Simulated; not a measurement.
# Stack of Al2SSe under WSi2As4, upper layer turned by 180° in a perpendicular field

What dipole does a perpendicular field induce in the stack of Al2SSe under WSi2As4, upper layer turned by 180°, and does the gap follow? A positive field points along +c.

Program: an electronic-structure code. Level of theory: plane-wave DFT, PBE-D3(BJ), built-in PAW, in the first sound run; inputs show where later runs differ. Results are calculated unless marked as measured.

**1. The starting structure**

The cell holds 11 atoms: 1 Se, 2 Al, 1 S, 4 As, 2 Si and 1 W. Its edges and angles: a = 3.660 Å, b = 3.660 Å, c = 64.206 Å, α = 90.0°, β = 90.0°, γ = 120.0°. Regions: layer 1: Al2SSe, 4 atoms (1 Se, 2 Al and 1 S); layer 2: WSi2As4, 7 atoms (4 As, 2 Si and 1 W). Vacuum lies along c.

**2. Relaxation**

The starting cell is a guess, so the in-plane lattice and the atoms are relaxed first, with the slab cut off from its images along the normal.

input.yaml

```yaml
crystal:
  lattice:
    - [3.6597, 0.0, 0.0]
    - [-1.82985, 3.1693931702, 0.0]
    - [0.0, 0.0, 64.2059899286]
  atoms:
    - { symbol: Se, position: [0.3333333333, 0.6666666667, 0.3706819259] }
    - { symbol: Al, position: [0.0, 0.0, 0.3892178274] }
    - { symbol: Al, position: [0.0, 0.0, 0.4269090149] }
    - { symbol: S, position: [0.3333333333, 0.6666666667, 0.4400037294] }
    - { symbol: As, position: [0.3333333333, 0.6666666667, 0.4867283419] }
    - { symbol: Si, position: [0.0, 0.0, 0.4985959438] }
    - { symbol: As, position: [0.0, 0.0, 0.5333279058] }
    - { symbol: W, position: [0.3333333333, 0.6666666667, 0.558023208] }
    - { symbol: As, position: [0.0, 0.0, 0.5827185103] }
    - { symbol: Si, position: [0.0, 0.0, 0.6174504722] }
    - { symbol: As, position: [0.3333333333, 0.6666666667, 0.6293180741] }
  periodic: [true, true, false]
kpoints:
  mp_grid: { grid: [12, 12, 1] }
hamiltonian:
  xc: pbe
  dispersion: d3bj
scf:
  occupations: { method: fermi_dirac, width: 0.05 }
  convergence: { dr2_threshold: 1.0e-09 }
relax:
  f_tol: 0.004
  max_steps: 90
  cell: {}
output:
  write_potential: true
  write_density: true
  volumetric_format: npy
```

Started as:

```bash
$ dft run input.yaml --threads 4 --pin off --max-ram 12288MiB --backend cpu --events-out ev --progress --plain --runs-dir out
```

Numbers of over 12 decimals in the logs are rounded to 6 here.

The program printed:

```text
Warning: relax.cell: scf.convergence.dr2_threshold = 1e-9 eV is looser than the 1.55393854914e-10 eV advised for a relaxation that steers and ends on the stress (1e-10 eV for each atom of the cell: 11, times the square of relax.cell.stress_2d_tol = 0.05 N/m over 26.6 Å (the atoms' height at the walk's start and 5 Å past either face), 1.879e-2 GPa, over a crystal's default 0.05). What an SCF threshold leaves in a stress goes as its square root, and in the free energy as the threshold itself, and one threshold admits the most on a small cell: [figures from the program's tests cut] Set scf.convergence.dr2_threshold to 1.55393854914e-10 eV or tighter. [rest of the remark cut]
Engine: dft, x86_64-unknown-linux-gnu
Pseudopotentials: kind: paw
Pseudopotential: Se, paw, valence charge 16, recommended cutoff 420 eV (normal), Se.paw
Pseudopotential: Al, paw, valence charge 3, recommended cutoff 420 eV (normal), Al.paw
Pseudopotential: S, paw, valence charge 6, recommended cutoff 420 eV (normal), S.paw
Pseudopotential: As, paw, valence charge 15, recommended cutoff 420 eV (normal), As.paw
Pseudopotential: Si, paw, valence charge 4, recommended cutoff 420 eV (normal), Si.paw
Pseudopotential: W, paw, valence charge 14, recommended cutoff 420 eV (normal), W.paw
Functional definition: PBE
  parameter kappa = 0.804
  parameter beta = 0.066725
  exchange = pbe_x(kappa = kappa, mu = beta*pi^2/3)
  correlation = pbe_c(beta = beta)
Crystal: 11 atoms, lattice volume = 744.727 Å³
Basis set: ecut = 420 eV, 14399 PW (Γ), exchange–correlation on 50×50×864 points (8 copies of the dense FFT grid, shifted against one another)
Bands: 66, of which v1, the nominal top of the filled ones, is band 55 counted from 1 (54 counted from 0)
Symmetry: 6 space group operations
Space group: P3m1 (ITA 156), of the structure as read, at distance tolerance 9.1e-5 Å
k-points: 19 of 144 (time reversal used)
Non-local potential: Se, projectors of the file, l = 0: 2, l = 1: 2, l = 2: 3, l = 3: 1
Non-local potential: Al, projectors of the file, l = 0: 2, l = 1: 2, l = 2: 1
Non-local potential: S, projectors of the file, l = 0: 2, l = 1: 2, l = 2: 2
Non-local potential: As, projectors of the file, l = 0: 2, l = 1: 2, l = 2: 3, l = 3: 1
Non-local potential: Si, projectors of the file, l = 0: 2, l = 1: 2, l = 2: 2
Non-local potential: W, projectors of the file, l = 0: 3, l = 1: 2, l = 2: 2, l = 3: 1
PAW form: soft (Blöchl's): semilocal exchange-correlation on the pseudo side does not see the compensation charge
PAW one-centre angular grid: Se, 590 points (default); XC on 64 Gauss nodes
PAW one-centre angular grid: Al, 110 points (default); XC on 64 Gauss nodes
PAW one-centre angular grid: S, 110 points (default); XC on 64 Gauss nodes
PAW one-centre angular grid: As, 590 points (default); XC on 64 Gauss nodes
PAW one-centre angular grid: Si, 110 points (default); XC on 64 Gauss nodes
PAW one-centre angular grid: W, 590 points (default); XC on 64 Gauss nodes
Initial density: superposition of atomic densities (neutral atoms: chi_scale 0, normalization atom), corrected by the library's trained network
Initial wavefunctions: pseudopotential atomic-orbital guess
Functional: x = pbe(κ = 0.804, μ = 0.219515), c = pbe(β = 0.066725)
SCF iter   1: F=—  HF=-38532.181440 eV  |F-HF|=—  |Δ(HF+E_count)|=         —  Δρ=3.68e-3  dr2=1.41e0  ethr=1.77e-3  ⟨swp⟩=14.0  Hψ=7618  notcnv=0  defer=15
preconditioner: auto → LDOS  [insulator: Δε(μ)=0.380 eV  Ē_g=8.362 eV  σ=0.050 eV  W_gap=0.96  n_scr=46 (ndim 8)  ℏωp=9.8 eV  f_vac=0.684  D(μ)=0.08/eV (n_scr^D=2)  ε∞_Penn≈2.4  β→1.0]
SCF iter   2: F=—  HF=-38533.268263 eV  |F-HF|=—  |Δ(HF+E_count)|=    1.09e0  Δρ=1.57e-2  dr2=3.02e1  ethr=1.29e-3  ⟨swp⟩=5.6  Hψ=2498  notcnv=0  defer=53  recentre
SCF iter   3: F=—  HF=-38532.095151 eV  |F-HF|=—  |Δ(HF+E_count)|=    1.17e0  Δρ=1.97e-3  dr2=5.03e-1  ethr=1.29e-3  ⟨swp⟩=5.2  Hψ=2394  notcnv=0  defer=57
SCF iter   4: F=—  HF=-38532.057655 eV  |F-HF|=—  |Δ(HF+E_count)|=   3.75e-2  Δρ=1.12e-3  dr2=9.57e-2  ethr=4.57e-4  ⟨swp⟩=4.2  Hψ=2068  notcnv=0  defer=62
SCF iter   5: F=—  HF=-38532.049242 eV  |F-HF|=—  |Δ(HF+E_count)|=   8.41e-3  Δρ=4.33e-4  dr2=1.64e-2  ethr=8.70e-5  ⟨swp⟩=2.9  Hψ=2031  notcnv=0  defer=62
SCF iter   6: F=—  HF=-38532.048000 eV  |F-HF|=—  |Δ(HF+E_count)|=   1.24e-3  Δρ=2.73e-4  dr2=6.88e-3  ethr=1.49e-5  ⟨swp⟩=2.7  Hψ=1769  notcnv=0  defer=62
SCF iter   7: F=—  HF=-38532.047542 eV  |F-HF|=—  |Δ(HF+E_count)|=   4.57e-4  Δρ=1.21e-4  dr2=8.61e-4  ethr=6.25e-6  ⟨swp⟩=2.2  Hψ=1428  notcnv=0  defer=62
SCF iter   8: F=—  HF=-38532.047497 eV  |F-HF|=—  |Δ(HF+E_count)|=   4.52e-5  Δρ=4.54e-5  dr2=7.35e-5  ethr=7.83e-7  ⟨swp⟩=3.0  Hψ=1867  notcnv=0  defer=62
SCF iter   9: F=—  HF=-38532.047346 eV  |F-HF|=—  |Δ(HF+E_count)|=   1.51e-4  Δρ=2.29e-5  dr2=1.30e-5  ethr=6.69e-8  ⟨swp⟩=3.0  Hψ=2016  notcnv=0  defer=62
SCF iter  10: F=—  HF=-38532.047345 eV  |F-HF|=—  |Δ(HF+E_count)|=   1.21e-6  Δρ=6.87e-6  dr2=1.19e-6  ethr=1.18e-8  ⟨swp⟩=3.0  Hψ=1874  notcnv=0  defer=62
SCF iter  11: F=—  HF=-38532.047525 eV  |F-HF|=—  |Δ(HF+E_count)|=   1.80e-4  Δρ=2.26e-6  dr2=1.02e-7  ethr=1.08e-9  ⟨swp⟩=3.1  Hψ=2187  notcnv=0  defer=62
SCF iter  12: F=—  HF=-38532.047525 eV  |F-HF|=—  |Δ(HF+E_count)|=   5.48e-8  Δρ=1.03e-6  dr2=3.43e-8  ethr=9.27e-11  ⟨swp⟩=3.1  Hψ=2456  notcnv=0  defer=62
SCF iter  13: F=—  HF=-38532.047525 eV  |F-HF|=—  |Δ(HF+E_count)|=   9.62e-9  Δρ=4.95e-7  dr2=9.38e-9  ethr=3.12e-11  ⟨swp⟩=2.9  Hψ=1873  notcnv=0  defer=62
SCF iter  14: F=-38532.047525 eV  HF=-38532.047525 eV  |F-HF|=2.15e-9  |Δ(HF+E_count)|=   1.88e-9  Δρ=2.29e-7  dr2=5.24e-10  ethr=1.00e-12  ⟨swp⟩=10.5  Hψ=10227  notcnv=0
SCF 1 converged in 14 iterations: F = -38532.047525 eV  dr2 = 5.24e-10
  greatest PAW one-centre occupation: 1.000 electrons in one spin orbital (limit 2), on the Se atom at site 0 (counted from 0), in its partial waves of l = 2
relax step   1: F+E_penalty+E_count = -38532.04752491 eV  Δ(F+E_penalty+E_count) = +0.000e0 eV  max|allowed force component| = 3.148e0 eV/Å  Δτ_max = 0.0000 Å  P = +0.593 N/m  Ω = 744.727 Å³  fix = [c, alpha, beta]  reactions: c +0.000 N/m  (14 SCF iters, accepted)
Crystal: 11 atoms, lattice volume = 737.345 Å³
Basis set: ecut = 420 eV, 14183 PW (Γ), exchange–correlation on 50×50×864 points (8 copies of the dense FFT grid, shifted against one another)
Initial density: handed on by an earlier stage of this run
Initial wavefunctions: those handed on with the density
iter 1 solved again at ethr=3.71e-4 eV; its pass at ethr=3.10e-3 eV (dr2=4.08e-1 eV) is discarded
[...]
relax step   9: F+E_penalty+E_count = -38534.05930869 eV  Δ(F+E_penalty+E_count) = -8.188e-4 eV  max|allowed force component| = 4.740e-3 eV/Å  Δτ_max = 0.0098 Å  P = -0.002 N/m  Ω = 714.434 Å³  energy of the carried Pulay correction = +1.539e-3 eV  fix = [c, alpha, beta]  reactions: c -0.000 N/m  (10 SCF iters, accepted)
relax step  10: F+E_penalty+E_count = -38534.05930906 eV  Δ(F+E_penalty+E_count) = -3.718e-7 eV  max|allowed force component| = 3.154e-4 eV/Å  Δτ_max = 0.0003 Å  P = -0.001 N/m  Ω = 714.445 Å³  energy of the carried Pulay correction = +1.538e-3 eV  fix = [c, alpha, beta]  reactions: c -0.000 N/m  (6 SCF iters, accepted)
Basis set: ecut = 420 eV, 13745 PW (Γ), exchange–correlation on 48×48×864 points (8 copies of the dense FFT grid, shifted against one another)
Initial wavefunctions: pseudopotential atomic-orbital guess (no wavefunctions were taken with the density)
iter 1 solved again at ethr=3.95e-7 eV; its pass at ethr=3.10e-3 eV (dr2=4.34e-4 eV) is discarded
SCF iter   1: F=—  HF=-38534.057926 eV  |F-HF|=—  |Δ(HF+E_count)|=         —  Δρ=2.07e-5  dr2=5.10e-7  ethr=3.95e-7  ⟨swp⟩=6.1  Hψ=12498  notcnv=0
eigensolver tolerance schedule: the retry pair's looser diagonalisation over-reported the residual by 850.63 of it (diagonalisation noise at 0.12 of the residual, at the tolerance the schedule requests for it); recorded, not acted on — ethr = c·dr2/N_el stays at c = 1.0e-1
preconditioner: auto → Resta (q_TF=auto, 1.997 Å⁻¹)  ε∞=2.4  [insulator: Δε(μ)=0.676 eV  Ē_g=8.341 eV  σ=0.050 eV  W_gap=1.00  n_scr=40 (ndim 8)  ℏωp=10.0 eV  f_vac=0.656  D(μ)=0.00/eV (n_scr^D=0)  ε∞_Penn≈2.4  vacuum switching on, ρ_ref=5.0e-3 e/Å³]
SCF iter   2: F=—  HF=-38534.058064 eV  |F-HF|=—  |Δ(HF+E_count)|=   1.38e-4  Δρ=1.13e-5  dr2=2.68e-7  ethr=4.63e-10  ⟨swp⟩=4.6  Hψ=3739  notcnv=0
SCF iter   3: F=—  HF=-38534.058065 eV  |F-HF|=—  |Δ(HF+E_count)|=   3.21e-7  Δρ=4.83e-6  dr2=5.47e-7  ethr=2.43e-10  ⟨swp⟩=3.0  Hψ=2568  notcnv=0
SCF iter   4: F=—  HF=-38534.058065 eV  |F-HF|=—  |Δ(HF+E_count)|=   2.40e-8  Δρ=2.51e-6  dr2=9.12e-8  ethr=2.43e-10  ⟨swp⟩=2.8  Hψ=1881  notcnv=0
SCF iter   5: F=—  HF=-38534.058065 eV  |F-HF|=—  |Δ(HF+E_count)|=   4.70e-9  Δρ=8.66e-7  dr2=5.51e-9  ethr=8.29e-11  ⟨swp⟩=2.8  Hψ=1975  notcnv=0
SCF iter   6: F=—  HF=-38534.058065 eV  |F-HF|=—  |Δ(HF+E_count)|=  6.26e-10  Δρ=3.20e-7  dr2=4.55e-9  ethr=5.01e-12  ⟨swp⟩=3.7  Hψ=2109  notcnv=0
SCF iter   7: F=-38534.058065 eV  HF=-38534.058065 eV  |F-HF|=6.98e-10  |Δ(HF+E_count)|=  3.20e-10  Δρ=1.78e-7  dr2=2.26e-10  ethr=1.00e-12  ⟨swp⟩=15.4  Hψ=10630  notcnv=0
SCF 11 converged in 7 iterations: F = -38534.058065 eV  dr2 = 2.26e-10
relax step  11: F+E_penalty+E_count = -38534.05806474 eV  Δ(F+E_penalty+E_count) = +1.244e-3 eV  max|allowed force component| = 3.452e-4 eV/Å  Δτ_max = 0.0000 Å  P = -0.017 N/m  Ω = 714.445 Å³  fix = [c, alpha, beta]  reactions: c -0.000 N/m  stress off target by 1.71e-2 N/m on what of the cell is left free  SCF on the basis re-selected at this cell (its energy is not comparable with the rows above)  (7 SCF iters)
basis re-selected at this cell: Δ(F+E_penalty+E_count) = +1.244e-3 eV, ΔP = -0.017 N/m vs the last step (what re-selecting the basis moved, of the pressure what is left beyond the Pulay correction that the steps carried, after the strain that the cell walked since its last selection, with what the two solves' SCF thresholds leave and, on support functions, any second-order correction that the steps lacked; it is no measure of the basis error at this ecutwfc). The dense FFT grid was sized anew with the basis: this SCF ran on 24×24×432 points, the steps before it on 25×25×432, so part of this shift can come from that change (see relax.cell in the input reference). [rest of the remark cut]
WARN: The output density's exchange-correlation potential varies sharply where the density is thin. Do not read a vacuum level from v_tot or v_xc, or from such a field of the output density. On a cell that repeats whose density bears no net charge and no dipole along the vacuum's axis use v_es (v_loc + v_h of the components); under efield.dipole_correction with no amplitude use v_es + v_field, which holds any externa [...]
SCF converged after 7 iterations
Free energy (F): -38534.058065 eV
Harris-Foulkes:  -38534.058065 eV  (|F-HF|=6.98e-10)
Internal energy: -38534.058017 eV  (E = F + TS)
E sigma→0 (E₀):  -38534.058041 eV
Entropy (-TS):   -0.000048 eV (-0.004 meV/atom)
Fermi energy:    -4.425196 eV
--- Per-component energies (eV) ---
  E_band       = -3076.866011
  E_kinetic    = 1218.640874
  E_local      = -916018.488128  (includes V_loc(G=0)·N_el)
  E_nonlocal   = -3174.871264
  E_hartree    = 457394.489531
  E_xc         = -976.155457
  E_vxc        = -894.388793  (∫ρ·V_xc dr)
  E_paw        = -20376.242273  (= ΣΔE_a)
  E_vpaw       = 1003.259861  (= ΣTr[D̂ρ^β])
  E_aug_tail   = -0.000618  (compensation charges beyond the density's cutoff)
  E_ewald      = 443402.149998
  E_disp       = -3.580681  (pairwise vdW)
  E_smearing   = -0.000048  (= −TS)
  E_closure    = 0.000000  (closes the sum)
  Σ components = -38534.058065   (vs F -38534.058065, Δ=0.00e0)
--- Forces (eV/Å), atoms counted from 1 ---
  atom   1  Se     0.00000000    -0.00000000    -0.00032937
  atom   2  Al     0.00000000     0.00000000     0.00034530
  atom   3  Al     0.00000000     0.00000000    -0.00002801
  atom   4  S      0.00000000    -0.00000000    -0.00001960
  atom   5  As     0.00000000    -0.00000000    -0.00014536
  atom   6  Si     0.00000000     0.00000000     0.00013555
  atom   7  As     0.00000000    -0.00000000    -0.00007778
  atom   8  W      0.00000000    -0.00000000     0.00001256
  atom   9  As     0.00000000    -0.00000000     0.00008077
  atom  10  Si     0.00000000     0.00000000    -0.00000638
  atom  11  As     0.00000000    -0.00000000     0.00003333
  max |Σ_I F_I| component: 1.01e-6 eV/Å
--- 2D stress c σ (N/m, compression-positive) ---
       -0.017150      -0.000000      -0.000000
       -0.000000      -0.017150      -0.000000
       -0.000000      -0.000000      -0.000000
  P = ½ c Tr σ = -0.0171 N/m
--- Band table (eV; the first three rows and the last of 19) ---
  k-point 0: bands = [... 51 lower, -5.3825, -5.2983, -5.2983, -4.9242, -2.5968, -2.1333, -2.0889, -1.9948, ... 7 higher]
  k-point 1: bands = [... 51 lower, -5.6051, -5.5817, -5.4810, -4.9247, -2.3441, -2.2835, -2.1369, -1.8019, ... 7 higher]
  k-point 2: bands = [... 51 lower, -6.0090, -5.8815, -5.7653, -5.1019, -2.7756, -2.7273, -1.9559, -1.8377, ... 7 higher]
  k-point 18: bands = [... 51 lower, -6.8769, -6.5451, -5.7882, -4.7460, -4.0702, -3.9938, -3.5708, -3.1455, ... 7 higher]
  the weakly bound empty levels are not read free of the cell's end (no_gap_told)
--- Relaxed structure (10 steps of the walk, 10 accepted, 1 SCFs on fresh bases) ---
  F+E_penalty+E_count = -38534.05806474 eV   max|allowed force component| = 3.452e-4 eV/Å   (the final SCF, on the basis selected at the relaxed cell)
  cell:  # Å, volume = 714.4454 Å³
    - [3.584523, 0.0, 0]
    - [-1.792262, 3.104288, 0]
    - [0, 0, 64.2059899286]
  atoms:
    - { symbol: Se, position: [0.333333, 0.666667, 0.354616] }
    - { symbol: Al, position: [-4.099014263177939e-17, -2.691449756745379e-17, 0.373984] }
    - { symbol: Al, position: [-3.572575224827898e-17, -2.691449756745379e-17, 0.414016] }
    - { symbol: S, position: [0.333333, 0.666667, 0.430460] }
    - { symbol: As, position: [0.333333, 0.666667, 0.488476] }
    - { symbol: Si, position: [9.713626378505983e-18, -2.6914497567453783e-17, 0.505907] }
    - { symbol: As, position: [1.3724490336031032e-17, -2.691449756745378e-17, 0.542422] }
    - { symbol: W, position: [0.333333, 0.666667, 0.565695] }
    - { symbol: As, position: [7.326554074518055e-18, -2.691449756745378e-17, 0.588968] }
    - { symbol: Si, position: [1.1368195909876747e-17, -2.691449756745378e-17, 0.625497] }
    - { symbol: As, position: [0.333333, 0.666667, 0.642933] }
```

Wall time 4.5 min (4 threads of Intel Xeon Platinum 8488C (Sapphire Rapids), shared host); peak memory 1.9 GiB; 18 min of CPU time.

Relaxation path:

```
step  energy less that of the first step (eV)  largest force component (eV/Å)  volume (Å³)
   1                                   0.0000                          3.1479       744.73
   2                                  -1.2002                          1.0676       737.34
   3                                  -1.5576                          0.3430       729.94
   4                                  -1.7825                          0.2310       725.84
   5                                  -1.9176                          0.1512       718.88
   6                                  -1.9909                          0.0485       714.74
   7                                  -2.0092                          0.1325       714.29
   8                                  -2.0110                          0.1377       714.76
   9                                  -2.0118                          0.0047       714.43
  10                                  -2.0118                          0.0003       714.45
 11*                                  -2.0105                          0.0003       714.45
```

Relaxation steps marked * repeat the geometry before them on a plane-wave basis chosen anew for their cell, so energy and pressure can jump there.

Forces are held to the 6 operations that the run works with; a distortion that breaks them can't arise in this run.

```
cell as run  before  after  change
      a (Å)   3.660  3.585  -2.1 %
      b (Å)   3.660  3.585  -2.1 %
```

The atoms that moved most (Å, along periodic axes as changes of fractional coordinates times the final cell, across vacuum about the mean position):

```
atom     dx     dy      dz  length
 Se1  0.000  0.000  -1.032   1.032
 Al2  0.000  0.000  -0.978   0.978
As11  0.000  0.000   0.874   0.874
 Al3  0.000  0.000  -0.828   0.828
  S4  0.000  0.000  -0.613   0.613
 As7  0.000  0.000   0.584   0.584
Si10  0.000  0.000   0.517   0.517
  W8  0.000  0.000   0.493   0.493
```

The lattice constant a goes from 3.660 to 3.585 Å.

(Continued in part 2 of 3.)

[Logs are printed without paths, hosts, clocks, repeated set-up lines and the standing remarks that a program may print on its own settings, such as how far it seeks lower states.]

[Hosts, paths, dates, database ids (printed as entryN), source tags and the programs' standing remarks are cut or masked in the printed files.]

[Maps of the electrostatic potential energy from the program leave out the sawtooth potential of an applied field or a dipole correction, so their vacuum need not be flat; planar profiles and work functions include it.]
